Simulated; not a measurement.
# Calculated records

```xyz
8
Lattice="3.248 0.000 0.000 -1.624 2.813 0.000 0.000 0.000 29.840" Properties=species:S:1:pos:R:3 subject="Cl-SiC-Cl chair bilayer (AA) in a perpendicular field" method="plane-wave DFT, PBE-D3(BJ), built-in PAW (and 2 further levels or steps)" program="unnamed code" settings_of_one_run="cutoff 420 eV, 18×18×1 k-mesh, smearing width 0.05 eV, 2 layers, stack Cl-SiC-Cl chair bilayer (AA), PAW set soft 2" cost="11 runs, 6.4 min in all on 2 threads of Intel Xeon Platinum 8375C at 2.90GHz (Ice Lake), shared host (the runs of this entry)" notes="The program’s warnings: xc potential rough in thin density. Semilocal functionals give gaps that are too small, and excitons are not included." gap_without_field="2.03 eV" ionisation_energy_upper_face="5.62 eV" electron_affinity_upper_face="3.60 eV" step_between_the_vacuum_levels="0.369 eV" equivalent_conductor_thickness_atoms_held="11.2 Å" equivalent_conductor_thickness_atoms_relaxed="11.5 Å"
Cl    1.624    0.938    9.000
C     1.624    0.938   10.831
Si    0.000    1.875   11.378
Cl    0.000    1.875   13.419
Cl    1.624    0.938   16.421
C     1.624    0.938   18.252
Si    0.000    1.875   18.799
Cl    0.000    1.875   20.840
```

[Logs are printed without paths, hosts, clocks, repeated set-up lines and the standing remarks that a program may print on its own settings, such as how far it seeks lower states.]

[Hosts, paths, dates, database ids (printed as entryN), source tags and the programs' standing remarks are cut or masked in the printed files.]

[Maps of the electrostatic potential energy from the program leave out the sawtooth potential of an applied field or a dipole correction, so their vacuum need not be flat; planar profiles and work functions include it.]
